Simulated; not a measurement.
# Be3ZnN2O (built on the sites of a database entry of Ba3ZnN2O): phonons up a ladder of methods, part 2 of 3

Aim: how much do the phonons of Be3ZnN2O (built on the sites of a database entry of Ba3ZnN2O) hang on the functional and the potentials, and what does each cost?

DFT PBEsol, scalar-relativistic, plane waves, PAW (the session's first sound run).

So far, highest optical mode at the zone centre (no LO-TO term) (cm⁻¹): step 5 (phonons at this level, cutoff 420 eV, task phonons by …) 821.

The structure was built from a prototype and need not be the compound's stable phase.

## 7. Phonons at this level, cutoff 420 eV, task phonons by linear response (run 2)

Level of this step: DFT LDA, scalar-relativistic, plane waves, PAW.

Phonons at this level's own cell.

input.yaml reads:

```yaml
crystal:
  lattice:
    - [2.6272586271, 0.0, 0.0]
    - [0.0, 2.6272586271, 0.0]
    - [0.0, 0.0, 7.4475040212]
  atoms:
    - { symbol: Be, position: [0.0, 0.0, 0.278093519] }
    - { symbol: Be, position: [0.0, 0.0, 0.721906481] }
    - { symbol: Be, position: [0.5, 0.5, 0.5] }
    - { symbol: Zn, position: [0.5, 0.5, 0.0] }
    - { symbol: "N", position: [0.5, 0.5, 0.7541129185] }
    - { symbol: "N", position: [0.5, 0.5, 0.2458870815] }
    - { symbol: O, position: [0.0, 0.0, 0.5] }
kpoints:
  mp_grid: { grid: [16, 16, 6] }
hamiltonian:
  xc: lda
scf:
  occupations: { method: methfessel_paxton, width: 0.2 }
output:
  eigenvalues: true
phonons:
  method: dfpt
```

Launch:

```sh
$ dft run input.yaml --threads 8 --pin off --max-ram 14336MiB --backend cpu --events-out ev --progress --plain --runs-dir out
```

Numbers of over 12 decimals in the logs are rounded to 6 here.

Output:

```text
[...]
Crystal: 7 atoms, lattice volume = 51.406 Å³
Basis set: ecut = 420 eV, 1029 PW (Γ), exchange–correlation on 36×36×100 points (8 copies of the dense FFT grid, shifted against one another)
Bands: 24, of which v1, the nominal top of the filled ones, is band 17 counted from 1 (16 counted from 0)
Symmetry: 16 space group operations
k-points: 324 of 1536 (irreducible under 4 space group operations, time reversal used)
[...]
k-point 2: bands = [... 13 lower, 9.4607, 9.4607, 10.1213, 10.1213, 12.3200, 16.6128, 18.1378, 18.9980, ... 3 higher]
  k-point 323: bands = [... 13 lower, 6.4626, 6.4626, 7.6530, 8.2208, 13.5166, 13.5166, 13.9123, 15.4214, ... 3 higher]
[...]
ASR residual: 4.463e-5 → 0.000e0 eV/Å²; symmetrization residual: 5.929e-7 eV/Å²
  ASR residual per site (eV/Å²): 1.39e-5 1.39e-5 1.80e-5 4.46e-5 2.16e-5 2.16e-5 1.85e-5
[...]
[key lines of the parts left out:]
SCF converged after 13 iterations
Free energy (F): -4817.497240 eV
Fermi energy:    10.846151 eV
```

The job ended after 96 s (8 threads of Arm Neoverse N1, shared host; peak memory 1.6 GiB).

The highest optical mode at the zone centre (no LO-TO term) is 842.5 cm⁻¹, +21.7 cm⁻¹ against the base run, at a volume -3.0 % from the base. Acoustic zeros apart, the lowest mode solved is imaginary, 222.5i cm⁻¹, so the energy falls along it.

## 8. Relaxation at the next level, cutoff 420 eV, level PBE, PAW

PBE is the common GGA; it tends to give cells a little large. The cell is relaxed at this level first, starting from the base cell; the level goes from PBEsol, PAW to PBE, PAW.

This step: DFT PBE, scalar-relativistic, plane waves, PAW.

input.yaml reads:

```yaml
crystal:
  lattice:
    - [2.6558438945, 0.0, 0.0]
    - [0.0, 2.6558438945, 0.0]
    - [0.0, 0.0, 7.5127804458]
  atoms:
    - { symbol: Be, position: [0.0, 0.0, 0.2777832936] }
    - { symbol: Be, position: [0.0, 0.0, 0.7222167064] }
    - { symbol: Be, position: [0.5, 0.5, 0.5] }
    - { symbol: Zn, position: [0.5, 0.5, 0.0] }
    - { symbol: "N", position: [0.5, 0.5, 0.7540531529] }
    - { symbol: "N", position: [0.5, 0.5, 0.2459468471] }
    - { symbol: O, position: [0.0, 0.0, 0.5] }
kpoints:
  mp_grid: { grid: [16, 16, 6] }
hamiltonian:
  xc: pbe
scf:
  occupations: { method: methfessel_paxton, width: 0.2 }
output:
  forces: true
  stress: true
  eigenvalues: true
relax:
  adjacent_minimum: "off"
  f_tol: 0.001
  max_steps: 60
  cell: { stress_tol: 0.01 }
```

Output:

```text
[...]
Crystal: 7 atoms, lattice volume = 52.991 Å³
Basis set: ecut = 420 eV, 1029 PW (Γ), exchange–correlation on 36×36×108 points (8 copies of the dense FFT grid, shifted against one another)
Bands: 24, of which v1, the nominal top of the filled ones, is band 17 counted from 1 (16 counted from 0)
Symmetry: 16 space group operations
[...]
k-points: 180 of 1536
[...]
cell:  # Å, volume = 54.5346 Å³
    - [2.688381, 0, 0.0]
    - [0, 2.688381, 0.0]
    - [0.0, 0.0, 7.545541]
  atoms:
    - { symbol: Be, position: [0, 0, 0.279283] }
    - { symbol: Be, position: [0, 0, 0.720717] }
    - { symbol: Be, position: [0.5, 0.5, 0.5] }
    - { symbol: Zn, position: [0.5, 0.5, 0] }
    - { symbol: N, position: [0.5, 0.5, 0.753170] }
    - { symbol: N, position: [0.5, 0.5, 0.246830] }
    - { symbol: O, position: [0, 0, 0.5] }
[key lines of the parts left out:]
SCF converged after 9 iterations
Free energy (F): -4935.183655 eV
Fermi energy:    10.350330 eV
P = ⅓ Tr σ = 0.0007 GPa (0.007 kbar)
```

The job ended after 35 s (8 threads; peak memory 0.58 GiB; 4.3 min of CPU time).

Step by step:

| step | energy less that of the first step (eV) | largest force component (eV/Å) | pressure (GPa) | volume (Å³) |
| --- | --- | --- | --- | --- |
| 1 | 0.0000 | 0.1383 | 5.17 | 52.99 |
| 2 | -0.0143 | 0.1051 | 2.42 | 53.70 |
| 3 | -0.0173 | 0.0293 | 0.03 | 54.38 |
| 4 | -0.0173 | 0.0208 | -0.07 | 54.42 |
| 5 | -0.0174 | 0.0064 | -0.06 | 54.48 |
| 6 | -0.0174 | 0.0018 | 0.00 | 54.47 |
| 7 | -0.0174 | 0.0001 | 0.00 | 54.47 |
| 8* | -0.0239 | 0.0004 | 0.17 | 54.47 |
| 9 | -0.0237 | 0.0003 | 0.00 | 54.53 |
| 10* | -0.0239 | 0.0004 | 0.00 | 54.53 |

Relaxation steps marked * repeat the geometry before them on a plane-wave basis chosen anew for their cell, so energy and pressure can jump there.

Forces are held to the 16 operations that the run works with; a distortion that breaks them can't arise in this run.

| conventional cell, symmetrised | before | after | change |
| --- | --- | --- | --- |
| a (Å) | 2.656 | 2.688 | +1.2 % |
| b (Å) | 2.656 | 2.688 | +1.2 % |
| c (Å) | 7.513 | 7.546 | +0.4 % |
| volume (Å³/atom) | 7.57 | 7.79 | +2.9 % |

The atoms that moved most (Å, as changes of fractional coordinates times the final cell):

| atom | dx | dy | dz | length |
| --- | --- | --- | --- | --- |
| Be2 | 0.000 | 0.000 | -0.011 | 0.011 |
| Be1 | 0.000 | 0.000 | 0.011 | 0.011 |
| N5 | 0.000 | 0.000 | -0.007 | 0.007 |
| N6 | 0.000 | 0.000 | 0.007 | 0.007 |

The volume is 7.79 Å³/atom, +2.9 % against the base level.

## 9. Phonons at this level, cutoff 420 eV, task phonons by linear response (run 3)

Phonons at this level's own cell.

input.yaml reads:

```yaml
crystal:
  lattice:
    - [2.688380771, 0.0, 0.0]
    - [0.0, 2.688380771, 0.0]
    - [0.0, 0.0, 7.5455408536]
  atoms:
    - { symbol: Be, position: [0.0, 0.0, 0.2792826307] }
    - { symbol: Be, position: [0.0, 0.0, 0.7207173693] }
    - { symbol: Be, position: [0.5, 0.5, 0.5] }
    - { symbol: Zn, position: [0.5, 0.5, 0.0] }
    - { symbol: "N", position: [0.5, 0.5, 0.7531698517] }
    - { symbol: "N", position: [0.5, 0.5, 0.2468301483] }
    - { symbol: O, position: [0.0, 0.0, 0.5] }
kpoints:
  mp_grid: { grid: [16, 16, 6] }
hamiltonian:
  xc: pbe
scf:
  occupations: { method: methfessel_paxton, width: 0.2 }
output:
  eigenvalues: true
phonons:
  method: dfpt
```

Output:

```text
[...]
Crystal: 7 atoms, lattice volume = 54.535 Å³
Basis set: ecut = 420 eV, 1077 PW (Γ), exchange–correlation on 36×36×108 points (8 copies of the dense FFT grid, shifted against one another)
Bands: 24, of which v1, the nominal top of the filled ones, is band 17 counted from 1 (16 counted from 0)
Symmetry: 16 space group operations
k-points: 324 of 1536 (irreducible under 4 space group operations, time reversal used)
[...]
k-point 2: bands = [... 13 lower, 9.0288, 9.0288, 9.6506, 9.6506, 11.6343, 15.5078, 17.1148, 17.8514, ... 3 higher]
  k-point 323: bands = [... 13 lower, 6.2613, 6.2613, 7.2312, 7.7133, 13.0641, 13.0641, 13.2056, 14.6674, ... 3 higher]
[...]
ASR residual: 1.634e-3 → 0.000e0 eV/Å²; symmetrization residual: 1.648e-6 eV/Å²
  ASR residual per site (eV/Å²): 1.63e-3 1.63e-3 1.90e-4 5.23e-4 1.03e-4 1.03e-4 1.01e-3
[...]
[key lines of the parts left out:]
SCF converged after 12 iterations
Free energy (F): -4935.183655 eV
Fermi energy:    10.350330 eV
```

Elapsed: 1.7 min, on 8 threads; peak memory 1.7 GiB; 12 min of CPU time.

The highest optical mode at the zone centre (no LO-TO term) is 814.6 cm⁻¹, -6.2 cm⁻¹ against the base run, at a volume +2.9 % from the base. Acoustic zeros apart, the lowest mode solved is imaginary, 286.5i cm⁻¹, so the energy falls along it.

## 10. Relaxation at the next level, cutoff 500 eV, level r2SCAN+rVV10, PAW

The meta-GGA r2SCAN uses the kinetic energy density and often gives cells nearer experiment than a GGA. The rVV10 kernel adds long-range dispersion to the meta-GGA, which matters where layers or molecules are weakly bound. The cell is relaxed at this level first, starting from the base cell; the level goes from PBEsol, PAW to r2SCAN+rVV10, PAW, with a cutoff of 500 eV. More than one thing changes, so a shift can't be laid on one alone.

This step: DFT r2SCAN+rVV10, scalar-relativistic, plane waves, PAW.

input.yaml reads:

```yaml
crystal:
  lattice:
    - [2.6558438945, 0.0, 0.0]
    - [0.0, 2.6558438945, 0.0]
    - [0.0, 0.0, 7.5127804458]
  atoms:
    - { symbol: Be, position: [0.0, 0.0, 0.2777832936] }
    - { symbol: Be, position: [0.0, 0.0, 0.7222167064] }
    - { symbol: Be, position: [0.5, 0.5, 0.5] }
    - { symbol: Zn, position: [0.5, 0.5, 0.0] }
    - { symbol: "N", position: [0.5, 0.5, 0.7540531529] }
    - { symbol: "N", position: [0.5, 0.5, 0.2459468471] }
    - { symbol: O, position: [0.0, 0.0, 0.5] }
kpoints:
  mp_grid: { grid: [16, 16, 6] }
hamiltonian:
  xc: r2scan
  dispersion: rvv10
scf:
  occupations: { method: methfessel_paxton, width: 0.2 }
output:
  forces: true
  stress: true
  eigenvalues: true
relax:
  adjacent_minimum: "off"
  f_tol: 0.001
  max_steps: 60
  cell: { stress_tol: 0.01 }
```

Output:

```text
[...]
Crystal: 7 atoms, lattice volume = 52.991 Å³
Basis set: ecut = 500 eV, 1359 PW (Γ), exchange–correlation on 96×96×256 points (64 copies of the dense FFT grid, shifted against one another)
Bands: 24, of which v1, the nominal top of the filled ones, is band 17 counted from 1 (16 counted from 0)
Symmetry: 16 space group operations
[...]
k-points: 180 of 1536
[...]
cell:  # Å, volume = 53.3975 Å³
    - [2.676689, 0, 0.0]
    - [0, 2.676689, 0.0]
    - [0.0, 0.0, 7.452902]
  atoms:
    - { symbol: Be, position: [0, 0, 0.279454] }
    - { symbol: Be, position: [0, 0, 0.720546] }
    - { symbol: Be, position: [0.5, 0.5, 0.500000] }
    - { symbol: Zn, position: [0.5, 0.5, 0] }
    - { symbol: N, position: [0.5, 0.5, 0.753866] }
    - { symbol: N, position: [0.5, 0.5, 0.246134] }
    - { symbol: O, position: [0, 0, 0.500000] }
[key lines of the parts left out:]
SCF converged after 8 iterations
Free energy (F): -4945.126531 eV
Fermi energy:    10.594661 eV
P = ⅓ Tr σ = -0.0029 GPa (-0.029 kbar)
```

Run time: 53 s. Hardware: 8 threads; peak memory 0.82 GiB; 6.7 min of CPU time.

Step by step:

| step | energy less that of the first step (eV) | largest force component (eV/Å) | pressure (GPa) | volume (Å³) |
| --- | --- | --- | --- | --- |
| 1 | 0.0000 | 0.1701 | 0.24 | 52.99 |
| 2 | -0.0020 | 0.0881 | 0.04 | 53.09 |
| 3 | -0.0058 | 0.0610 | 0.06 | 53.28 |
| 4 | -0.0067 | 0.0191 | -0.10 | 53.42 |
| 5 | -0.0067 | 0.0063 | 0.04 | 53.39 |
| 6 | -0.0067 | 0.0005 | 0.00 | 53.40 |
| 7* | -0.0069 | 0.0005 | 0.00 | 53.40 |

Relaxation steps marked * repeat the geometry before them on a plane-wave basis chosen anew for their cell, so energy and pressure can jump there.

Forces are held to the 16 operations that the run works with; a distortion that breaks them can't arise in this run.

| conventional cell, symmetrised | before | after | change |
| --- | --- | --- | --- |
| a (Å) | 2.656 | 2.677 | +0.8 % |
| b (Å) | 2.656 | 2.677 | +0.8 % |
| c (Å) | 7.513 | 7.453 | -0.8 % |
| volume (Å³/atom) | 7.57 | 7.63 | +0.8 % |

The atoms that moved most (Å, as changes of fractional coordinates times the final cell):

| atom | dx | dy | dz | length |
| --- | --- | --- | --- | --- |
| Be2 | 0.000 | 0.000 | -0.012 | 0.012 |
| Be1 | 0.000 | 0.000 | 0.012 | 0.012 |

The volume is 7.63 Å³/atom, +0.8 % against the base level.

## 11. Phonons at this level, cutoff 500 eV, task phonons by finite displacements

Phonons at this level's own cell. They come from finite displacements.

input.yaml, the sections that differ from step 10:

```yaml
crystal:
  lattice:
    - [2.6766888918, 0.0, 0.0]
    - [0.0, 2.6766888918, 0.0]
    - [0.0, 0.0, 7.4529021621]
  atoms:
    - { symbol: Be, position: [0.0, 0.0, 0.2794535166] }
    - { symbol: Be, position: [0.0, 0.0, 0.7205464834] }
    - { symbol: Be, position: [0.5, 0.5, 0.5] }
    - { symbol: Zn, position: [0.5, 0.5, 0.0] }
    - { symbol: "N", position: [0.5, 0.5, 0.7538657981] }
    - { symbol: "N", position: [0.5, 0.5, 0.2461342019] }
    - { symbol: O, position: [0.0, 0.0, 0.5] }
output:
  eigenvalues: true
phonons:
  method: fd
  supercell: [1, 1, 1]
# kpoints, hamiltonian, scf: as in step 10
# relax: removed
```

Output:

```text
[...]
Crystal: 7 atoms, lattice volume = 53.398 Å³
Basis set: ecut = 500 eV, 1359 PW (Γ), exchange–correlation on 144×144×384 points (216 copies of the dense FFT grid, shifted against one another)
Bands: 24, of which v1, the nominal top of the filled ones, is band 17 counted from 1 (16 counted from 0)
Symmetry: 16 space group operations
k-points: 180 of 1536
[...]
rVV10 density: all electrons in the spheres
[...]
largest difference from the sums on the solved wave vectors: F 1.17e0 eV, S 1.70e-3 and C_V 5.38e-4 eV/K
  zero-point energy: 0.356250 eV/cell   skipped modes (ω ≤ 0): 1157, of them read as no rigid motion or as one in doubt: 1154 (2.829e0 modes/cell left out, lowest -303.39 cm⁻¹)   left out of the sums: 1.35e-1 of the cell's modes: C_V's classical limit lies that fraction below 3 k_B per atom; for a crystal, a wire or a layer, F and S can be off by more, and a phonons.interpolated_qmesh denser along its periods is the remedy for the sampling
[key lines of the parts left out:]
SCF converged after 2 iterations
Free energy (F): -4945.126608 eV
Fermi energy:    10.594662 eV
```

Run time: 3.4 min. Hardware: 8 threads; peak memory 1.4 GiB.

The highest optical mode at the zone centre (no LO-TO term) is 870.2 cm⁻¹, +49.3 cm⁻¹ against the base run, at a volume +0.8 % from the base. Acoustic zeros apart, the lowest mode solved is imaginary, 302.6i cm⁻¹, so the energy falls along it.

(Part 2 of 3 ends here.)

[Logs are printed without paths, hosts, clocks, repeated set-up lines and the standing remarks that a program may print on its own settings, such as how far it seeks lower states.]

[Hosts, paths, dates, database ids (printed as entryN), source tags and the programs' standing remarks are cut or masked in the printed files.]
